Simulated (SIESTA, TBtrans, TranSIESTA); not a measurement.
## Green-function transport: Au(111) with the stacking steps -, first of a series

Aim: the trend of the conductance over a series that starts from Au(111) with the stacking steps -. The current runs along the third cell vector; the first and last atoms are layers of the leads.

Main program and level: SIESTA 5.4.2, TranSIESTA 5.4.2 and TBtrans 5.4.2; PBE, numerical atomic orbitals (DZP), PseudoDojo norm-conserving files converted to PSML; Green functions with half-infinite leads, in the first sound run; inputs show where later runs differ.

### 1. The structure

The cell holds 14 atoms: 14 Au. Cell: a = 2.949 Å, b = 2.949 Å, c = 33.706 Å, α = 90.0°, β = 90.0°, γ = 60.0°. Regions: left electrode layer, 3 atoms (3 Au); scattering region, 8 atoms (8 Au); right electrode layer, 3 atoms (3 Au). The structure's axis is c.

Coordinates:

```xyz
14
Lattice="2.9486 0.0000 0.0000 1.4743 2.5536 0.0000 0.0000 0.0000 33.7057" Properties=species:S:1:pos:R:3 pbc="T T T"
Au    0.0000    0.0000    1.2038
Au    1.4743    0.8512    3.6113
Au    2.9486    1.7024    6.0189
Au    0.0000    0.0000    8.4264
Au    1.4743    0.8512   10.8340
Au    2.9486    1.7024   13.2415
Au    1.4743    0.8512   15.6491
Au    2.9486    1.7024   18.0566
Au    0.0000    0.0000   20.4642
Au    1.4743    0.8512   22.8717
Au    2.9486    1.7024   25.2793
Au    0.0000    0.0000   27.6868
Au    1.4743    0.8512   30.0944
Au    2.9486    1.7024   32.5019
```

### 2. Bulk run of the lead

First the electrode alone: a periodic run of one principal layer, saved for the self-energies. Its Fermi level is the reference for all that follows.

ELEC.fdf

```
SystemLabel ELEC
NumberOfAtoms 3
NumberOfSpecies 1
%block ChemicalSpeciesLabel
  1 79 Au
%endblock ChemicalSpeciesLabel
LatticeConstant 1.0 Ang
%block LatticeVectors
  2.948635 0.000000 0.000000
  1.474318 2.553593 0.000000
  0.000000 0.000000 7.222652
%endblock LatticeVectors
AtomicCoordinatesFormat Ang
%block AtomicCoordinatesAndAtomicSpecies
  0.000000 0.000000 1.203775 1
  1.474318 0.851198 3.611326 1
  2.948635 1.702395 6.018877 1
%endblock AtomicCoordinatesAndAtomicSpecies
XC.Functional GGA
XC.Authors PBE
PAO.BasisSize DZP
PAO.EnergyShift 0.01 Ry
PAO.SplitNorm 0.15
Mesh.Cutoff 300 Ry
ElectronicTemperature 300 K
Spin non-polarized
MaxSCFIterations 200
SCF.MustConverge true
SCF.DM.Tolerance 0.0001
SCF.H.Tolerance 0.001 eV
SCF.Mixer.Method Pulay
SCF.Mixer.Weight 0.05
SCF.Mixer.History 10
WriteMullikenPop 1
%block kgrid.MonkhorstPack
  10 0 0 0.0
  0 10 0 0.0
  0 0 14 0.0
%endblock kgrid.MonkhorstPack
Diag.ParallelOverK true
TS.HS.Save true
TS.DE.Save true
```

Command:

```bash
$ OMP_NUM_THREADS=1 mpirun -n 4 siesta ELEC.fdf > s0.lead.out
```

The log of the run:

```text
[set-up: chosen lines alone; mixer, timer, moment and ruler lines and repeats of a warning are left out throughout]
                           *  WELCOME TO SIESTA  *
reinit: Reading from file ELEC.fdf
reinit: System Label: ELEC
Semicore shell(s) with  8 electrons included in the valence for Au
%block PAO.Basis                 # Define Basis set
# WARNING: This information might be incomplete!
Au                    5                    # Species label, number of l-shells
 n=5   0   1                         # n, l, Nzeta
   2.437
   1.000
 n=6   0   2                         # n, l, Nzeta
   6.130      4.444
   1.000      1.000
 n=5   1   1                         # n, l, Nzeta
   2.867
   1.000
 n=6   1   1                         # n, l, Nzeta
   6.130
   1.000
 n=5   2   2                         # n, l, Nzeta
   4.668      3.122
   1.000      1.000
%endblock PAO.Basis
siesta: System type = bulk
initatomlists: Number of atoms, orbitals, and projectors:      3    57    75
redata: Spin configuration                          = none
redata: Mesh Cutoff                                 =   300.0000 Ry
redata: Max. number of SCF Iter                     =      200
Total number of electrons:    57.000000
siesta: k-grid: Number of k-points = 760
Attempting to read DM from file... Failed...
InitMesh: MESH = 30 x 30 x 80 = 72000
InitMesh: Mesh cutoff (required, used) =   300.000   339.069 Ry
[...]
iscf     Eharris(eV)        E_KS(eV)     FreeEng(eV)     dDmax    Ef(eV) dHmax(eV)
   scf:    1   -12069.544115   -12084.332703   -12084.337711  1.795386  0.643170 12.004225
   scf:    2   -12088.711014   -12086.561812   -12086.566583  0.102107  0.366677 10.622071
   scf:    3   -12097.850610   -12094.424525   -12094.426389  0.656159 -1.478472  0.139268
   scf:    4   -12094.395032   -12094.412785   -12094.414698  0.021450 -1.556364  0.293186
   scf:    5   -12094.431413   -12094.425797   -12094.427629  0.021847 -1.604208  0.020069
   scf:    6   -12094.425604   -12094.425710   -12094.427544  0.001255 -1.597349  0.022590
   scf:    7   -12094.425961   -12094.425860   -12094.427696  0.001782 -1.590698  0.007348
mix: Pulay -- inversion failed, > SVD [rank/size] 3 / 6
   scf:    8   -12094.425867   -12094.425864   -12094.427700  0.000396 -1.591829  0.000375
   scf:    9   -12094.425864   -12094.425864   -12094.427700  0.000023 -1.591833  0.000225
SCF Convergence by DM+H criterion
max |DM_out - DM_in|         :     0.0000228935
max |H_out - H_in|      (eV) :     0.0002246150
SCF cycle converged after 9 iterations
[...]
siesta: E_KS(eV) =           -12094.4259
[...]
Max    0.007491    constrained
[...]
siesta: Final energy (eV):
siesta:  Band Struct. =   -1877.687338
siesta:       Kinetic =    3465.732818
siesta:       Hartree =    2219.929076
siesta:         Edftu =       0.000000
siesta:       Eso     =       0.000000
siesta:    Ext. field =       0.000000
siesta:         Exch. =   -2001.146018
siesta:         Corr. =    -123.742737
siesta:     Bulk bias =       0.000000
siesta:   Exch.-corr. =   -2124.888755
siesta:  Ion-electron =   -8258.581048
siesta:       Ion-ion =   -7396.617955
siesta:       Ekinion =       0.000000
siesta: D3 dispersion =       0.000000
siesta:         Total =  -12094.425864
siesta:         Fermi =      -1.591833
[...]
WARNING: BASIS_ENTHALPY and BASIS_HARRIS_ENTHALPY files are deprecated. They will be removed in future releases.
[...]
Mulliken Atomic Populations:
Atom #   charge [q] valence [e]  Species
     1    -0.000013   19.000013  Au
     2     0.000027   18.999973  Au
     3    -0.000013   19.000013  Au
--------------------
 Total    -0.000000
[...]
Job completed
Job completed
```

It took 6.1 s on 4 MPI ranks of Arm Neoverse V2, shared host; peak memory 0.64 GiB.

Numbers from this step:

```yaml
free_energy: -12094.4277 eV
fermi_energy: -1.592 eV
orbitals: 57
largest_coupling_past_the_next_principal_layer: 0 eV
```

SIESTA lists orbital radii in bohr. The longest on the lead's atoms, 6.13 bohr, is 3.24 Å, so two such orbitals overlap up to 6.49 Å; the nearest atoms of layers two apart are 9.78 Å apart. The projectors of the pseudopotentials let the Hamiltonian reach a little farther than the overlap.

The open system couples each principal layer to its neighbours alone. The stored Hamiltonian has no element past the next layer.

### 3. The junction at zero bias, 14 atoms, case reversed stacking steps 1

This step: PBE, numerical atomic orbitals (DZP), PseudoDojo norm-conserving files converted to PSML; open system by non-equilibrium Green functions (TranSIESTA 5.4.2).

The scattering region is made self-consistent with the leads attached; the density comes from a contour in the complex plane, and the charge is free to flow in or out.

DEV.fdf

```
SystemLabel DEV
NumberOfAtoms 14
NumberOfSpecies 1
%block ChemicalSpeciesLabel
  1 79 Au
%endblock ChemicalSpeciesLabel
LatticeConstant 1.0 Ang
%block LatticeVectors
  2.948635 0.000000 0.000000
  1.474318 2.553593 0.000000
  0.000000 0.000000 33.705709
%endblock LatticeVectors
AtomicCoordinatesFormat Ang
%block AtomicCoordinatesAndAtomicSpecies
  0.000000 0.000000 1.203775 1
  1.474318 0.851198 3.611326 1
  2.948635 1.702395 6.018877 1
  0.000000 0.000000 8.426427 1
  1.474318 0.851198 10.833978 1
  2.948635 1.702395 13.241528 1
  1.474318 0.851198 15.649079 1
  2.948635 1.702395 18.056630 1
  0.000000 0.000000 20.464180 1
  1.474318 0.851198 22.871731 1
  2.948635 1.702395 25.279282 1
  0.000000 0.000000 27.686832 1
  1.474318 0.851198 30.094383 1
  2.948635 1.702395 32.501933 1
%endblock AtomicCoordinatesAndAtomicSpecies
XC.Functional GGA
XC.Authors PBE
PAO.BasisSize DZP
PAO.EnergyShift 0.01 Ry
PAO.SplitNorm 0.15
Mesh.Cutoff 300 Ry
ElectronicTemperature 300 K
Spin non-polarized
MaxSCFIterations 200
SCF.MustConverge true
SCF.DM.Tolerance 0.002
SCF.H.Tolerance 0.03 eV
TS.SCF.DM.Tolerance 0.0001
TS.SCF.H.Tolerance 2.205e-04 Ry
SCF.Mixer.Method Pulay
SCF.Mixer.Weight 0.05
SCF.Mixer.History 10
WriteMullikenPop 1
%block kgrid.MonkhorstPack
  10 0 0 0.0
  0 10 0 0.0
  0 0 2 0.0
%endblock kgrid.MonkhorstPack
%block TS.Elecs
  Left
  Right
%endblock TS.Elecs
%block TS.Elec.Left
  HS ELEC.TSHS
  DM-init bulk
  chemical-potential Left
  semi-inf-direction -A3
  electrode-position 1
  bulk true
  Eta 0.0001 eV
  Out-of-core true
  tbt.Out-of-core false
%endblock TS.Elec.Left
%block TS.Elec.Right
  HS ELEC.TSHS
  DM-init bulk
  chemical-potential Right
  semi-inf-direction +A3
  electrode-position end -1
  bulk true
  Eta 0.0001 eV
  Out-of-core true
  tbt.Out-of-core false
%endblock TS.Elec.Right
%block TS.ChemPots
  Left
  Right
%endblock TS.ChemPots
%block TS.ChemPot.Left
  mu V/2
  contour.eq
    begin
      C-Left
      T-Left
    end
%endblock TS.ChemPot.Left
%block TS.Contour.C-Left
  part circle
  from -130.0 eV + V/2 to -10 kT + V/2
  points 40
  method g-legendre
%endblock TS.Contour.C-Left
%block TS.Contour.T-Left
  part tail
  from prev to inf
  points 10
  method g-fermi
%endblock TS.Contour.T-Left
%block TS.ChemPot.Right
  mu -V/2
  contour.eq
    begin
      C-Right
      T-Right
    end
%endblock TS.ChemPot.Right
%block TS.Contour.C-Right
  part circle
  from -130.0 eV - V/2 to -10 kT - V/2
  points 40
  method g-legendre
%endblock TS.Contour.C-Right
%block TS.Contour.T-Right
  part tail
  from prev to inf
  points 10
  method g-fermi
%endblock TS.Contour.T-Right
TS.Elecs.Neglect.Principal true
TS.Contours.Eq.Pole 2.5 eV
%block TS.Contours.nEq
  neq
%endblock TS.Contours.nEq
%block TS.Contour.nEq.neq
  part line
  from -|V|/2 - 5 kT to |V|/2 + 5 kT
  delta 0.02 eV
  method mid-rule
%endblock TS.Contour.nEq.neq
Diag.ParallelOverK true
SaveElectrostaticPotential true
DM.UseSaveDM true
SolutionMethod transiesta
TS.Voltage 0 eV
TS.SCF.dQ.Converge false
TS.Contours.nEq.Eta 0.005 eV
```

Command:

```bash
$ OMP_NUM_THREADS=1 mpirun -n 4 siesta DEV.fdf > s0.scf0.out
```

The log of the run:

```text
[set-up: chosen lines alone; mixer, timer, moment and ruler lines and repeats of a warning are left out throughout]
                           *  WELCOME TO SIESTA  *
reinit: Reading from file DEV.fdf
reinit: System Label: DEV
Semicore shell(s) with  8 electrons included in the valence for Au
# WARNING: This information might be incomplete!
siesta: System type = bulk
initatomlists: Number of atoms, orbitals, and projectors:     14   266   350
redata: Spin configuration                          = none
redata: Mesh Cutoff                                 =   300.0000 Ry
redata: Max. number of SCF Iter                     =      200
Total number of electrons:   266.000000
siesta: k-grid: Number of k-points = 116
Electrode: Left has very few k-points in the semi-infinite direction, at least 20 is recommended.
ts: Voltage                                         =    0.0000 Volts
ts: Electronic temperature                          =  300.000000 K
ts: Solution method                                 =    BTD
ts:           >> Electrodes <<
ts: >> Left
ts:   Semi-infinite direction for electrode         = negative wrt. E3
ts:   Chemical shift                                =    0.000000 eV
ts:   Electronic temperature                        =  300.000000 K
ts:   Bulk H, S in electrode region                 =    T
ts: >> Right
ts:   Semi-infinite direction for electrode         = positive wrt. E3
ts:   Chemical shift                                =    0.000000 eV
ts:   Electronic temperature                        =  300.000000 K
ts:   Bulk H, S in electrode region                 =    T
ts:            >> Residual contour <<
ts:    Number of poles                              =   16
ts:          >> Equilibrium contour <<
 Left principal cell is perfect!
 Right principal cell is perfect!
Attempting to read DM, EDM from TSDE file... Failed...
Attempting to read DM from file... Failed...
transiesta: Initialization run using siesta
InitMesh: MESH = 30 x 30 x 360 = 324000
InitMesh: Mesh cutoff (required, used) =   300.000   315.283 Ry
[...]
iscf     Eharris(eV)        E_KS(eV)     FreeEng(eV)     dDmax    Ef(eV) dHmax(eV)
   scf:    1   -56323.667577   -56393.259088   -56393.283788  1.845123  0.627349 14.945112
   scf:    2   -56377.723663   -56392.760192   -56392.779073  0.190972  0.378799 70.127833
   scf:    3   -56372.992987   -56383.513030   -56383.530610  0.029589  0.460133 89.395999
   scf:    4   -56429.233479   -56418.416279   -56418.434210  0.268799 -0.440977 20.000903
   scf:    5   -56434.819386   -56434.979157   -56434.988974  0.567612 -2.758247 40.128767
   scf:    6   -56441.191502   -56438.506155   -56438.515434  0.053048 -2.749000 24.559422
   scf:    7   -56440.561935   -56440.609832   -56440.619147  0.076834 -2.705142  0.519171
   scf:    8   -56439.731411   -56440.309901   -56440.319462  0.024603 -2.676619  9.478774
   scf:    9   -56440.310810   -56440.313822   -56440.323509  0.010602 -2.700580  9.420994
   scf:   10   -56437.204965   -56439.803688   -56439.812918  0.066926 -2.756933 15.295489
   scf:   11   -56440.727942   -56440.613346   -56440.623056  0.043756 -2.781867  1.399005
   scf:   12   -56440.617766   -56440.616216   -56440.626049  0.001976 -2.810087  1.091847
   scf:   13   -56440.626140   -56440.623803   -56440.633673  0.004999 -2.821712  0.324556
   scf:   14   -56440.621143   -56440.623600   -56440.633532  0.003166 -2.835858  0.789430
   scf:   15   -56440.626111   -56440.625614   -56440.635518  0.001636 -2.838385  0.109801
   scf:   16   -56440.625679   -56440.625651   -56440.635553  0.000195 -2.840232  0.054475
   scf:   17   -56440.625678   -56440.625682   -56440.635574  0.000470 -2.842706  0.039290
   scf:   18   -56440.625665   -56440.625680   -56440.635578  0.000357 -2.844836  0.023090
SCF Convergence by DM+H criterion
max |DM_out - DM_in|         :     0.0003568464
max |H_out - H_in|      (eV) :     0.0230903689
SCF cycle converged after 18 iterations
[...]
*  WELCOME TO TRANSIESTA  *
[...]
transiesta: Initializing bulk DM in electrodes.
[...]
transiesta: Charge distribution, target =    266.00000
Total charge                  [Q]  :    266.00211
Device                        [D]  :    151.57682
Left                          [E1] :    56.57919
Left                 / device [C1] :     0.42322
Right                         [E2] :    56.57919
Right                / device [C2] :     0.42288
Other                         [O]  :      0.42081
Excess charge                [dQ]  :  2.10547E-03
ts-q:         D        E1        C1        E2        C2         dQ
ts-q:   151.650    56.579     0.435    56.579     0.432  0.952E-01
[...]
iscf     Eharris(eV)        E_KS(eV)     FreeEng(eV)     dDmax    Ef(eV) dHmax(eV)
ts-scf:    1   -63771.017182   -63770.692087   -63770.692087  0.013349 -2.844836  3.140698
ts-q:   151.251    56.579     0.390    56.579     0.414 -0.366E+00
ts-scf:    2   -63760.381125   -63768.265577   -63768.265577  0.066720 -2.844836 16.711360
ts-q:   151.584    56.579     0.425    56.579     0.421  0.865E-02
ts-scf:    3   -63771.671149   -63770.318832   -63770.318832  0.057887 -2.844836  1.085256
ts-q:   151.584    56.579     0.423    56.579     0.425  0.108E-01
ts-scf:    4   -63770.383622   -63770.353394   -63770.353394  0.005326 -2.844836  0.574080
ts-q:   151.579    56.579     0.424    56.579     0.424  0.667E-02
ts-scf:    5   -63770.346785   -63770.353049   -63770.353049  0.001614 -2.844836  0.187517
ts-q:   151.576    56.579     0.423    56.579     0.423  0.151E-02
ts-scf:    6   -63770.288923   -63770.324438   -63770.324438  0.001134 -2.844836  0.072352
ts-q:   151.577    56.579     0.423    56.579     0.423  0.248E-02
ts-scf:    7   -63770.322930   -63770.323079   -63770.323079  0.000289 -2.844836  0.013922
ts-q:   151.578    56.579     0.423    56.579     0.423  0.290E-02
ts-scf:    8   -63770.308259   -63770.315416   -63770.315416  0.000286 -2.844836  0.043102
ts-q:   151.576    56.579     0.423    56.579     0.423  0.460E-03
ts-scf:    9   -63770.292804   -63770.305743   -63770.305743  0.000632 -2.844836  0.110853
ts-q:   151.579    56.579     0.423    56.579     0.423  0.386E-02
ts-scf:   10   -63770.325835   -63770.313795   -63770.313795  0.000905 -2.844836  0.104090
ts-q:   151.575    56.579     0.423    56.579     0.423 -0.260E-03
ts-scf:   11   -63770.285911   -63770.302699   -63770.302699  0.001142 -2.844836  0.157214
ts-q:   151.577    56.579     0.423    56.579     0.423  0.176E-02
ts-scf:   12   -63770.317603   -63770.308890   -63770.308890  0.000486 -2.844836  0.036828
ts-q:   151.578    56.579     0.423    56.579     0.423  0.231E-02
ts-scf:   13   -63770.312384   -63770.310291   -63770.310291  0.000149 -2.844836  0.000658
ts-q:   151.578    56.579     0.423    56.579     0.423  0.231E-02
ts-scf:   14   -63770.310388   -63770.310340   -63770.310340  0.000006 -2.844836  0.000577
SCF Convergence by DM+H criterion
max |DM_out - DM_in|         :     0.0000064393
max |H_out - H_in|      (eV) :     0.0005770992
     Q(TS) - Q(dev)          :     0.0023078007
SCF cycle converged after 14 iterations
[...]
siesta: E_KS(eV) =           -56440.6816
[...]
Max    0.048905    constrained
[...]
Max    0.048905    constrained
[...]
transiesta: Charge distribution, target =    266.00000
Total charge                  [Q]  :    266.00231
Device                        [D]  :    151.57753
Left                          [E1] :    56.57919
Left                 / device [C1] :     0.42290
Right                         [E2] :    56.57919
Right                / device [C2] :     0.42268
Other                         [O]  :      0.42081
Excess charge                [dQ]  :  2.30780E-03
[...]
siesta: Final energy (eV):
siesta:  Band Struct. =   -9097.888273
siesta:       Kinetic =   16173.599853
siesta:       Hartree =   10024.603055
siesta:         Edftu =       0.000000
siesta:       Eso     =       0.000000
siesta:    Ext. field =       0.000000
siesta:         Exch. =   -9338.746101
siesta:         Corr. =    -577.468286
siesta:     Bulk bias =       0.000000
siesta:   Exch.-corr. =   -9916.214387
siesta:  Ion-electron =  -38205.345621
siesta:       Ion-ion =  -34517.324473
siesta:       Ekinion =       0.000000
siesta: D3 dispersion =       0.000000
siesta:         Total =  -56440.681573
ts:         E-dN  =       0.000000
ts:     Band Stru =   -5197.440012
ts:       Kinetic =    9248.570255
ts:      Ion-elec =  -38609.944791
ts:         Total =  -63770.310340
siesta:         Fermi =      -2.844836
siesta: Atomic forces (eV/Ang):
siesta:      1    0.000000    0.000000   -0.004139
siesta:      2   -0.000000   -0.000001    0.019419
siesta:      3    0.000000    0.000001    0.014677
siesta:      4    0.000000    0.000000   -0.017250
siesta:      5   -0.000001   -0.000001   -0.033263
siesta:      6   -0.000004   -0.000002   -0.048905
siesta:      7    0.000003    0.000001    0.048056
siesta:      8    0.000001    0.000001    0.033628
siesta:      9   -0.000000   -0.000000    0.002453
siesta:     10   -0.000001   -0.000000   -0.009415
siesta:     11    0.000001    0.000001    0.034208
siesta:     12   -0.000000   -0.000000   -0.024798
siesta:     13   -0.000000   -0.000001   -0.019446
siesta:     14    0.000001    0.000001    0.004131
siesta: ----------------------------------------
siesta:    Tot   -0.000000    0.000001   -0.000645
[...]
WARNING: BASIS_ENTHALPY and BASIS_HARRIS_ENTHALPY files are deprecated. They will be removed in future releases.
[...]
Mulliken Atomic Populations:
Atom #   charge [q] valence [e]  Species
     1    -0.000013   19.000013  Au
     2     0.000004   18.999996  Au
     3    -0.001036   19.001036  Au
     4     0.000228   18.999772  Au
     5     0.006091   18.993909  Au
     6    -0.006182   19.006182  Au
     7    -0.006394   19.006394  Au
     8     0.006064   18.993936  Au
     9    -0.000147   19.000147  Au
    10    -0.000309   19.000309  Au
    11     0.000321   18.999679  Au
    12    -0.000926   19.000926  Au
    13     0.000005   18.999995  Au
    14    -0.000013   19.000013  Au
--------------------
 Total    -0.002308
[...]
Job completed
Job completed
```

The job ended after 86 s (4 MPI ranks; peak memory 0.81 GiB).

Numbers from this step:

| Item | Value |
| --- | --- |
| orbitals | 266 |
| excess charge of the open region | 0.00231 e |

The open region is not held to a fixed charge; it ends 0.0023 electron over neutrality, which is small.

(Continued in part 2 of 4.)

[Logs are printed without paths, hosts, clocks, repeated set-up lines and the standing remarks that a program may print on its own settings, such as how far it seeks lower states.]

[Hosts, paths, dates, database ids (printed as entryN), source tags and the programs' standing remarks are cut or masked in the printed files.]

[The hand estimate by Mott's formula is printed only where it lies within 25 % of the full integral.]
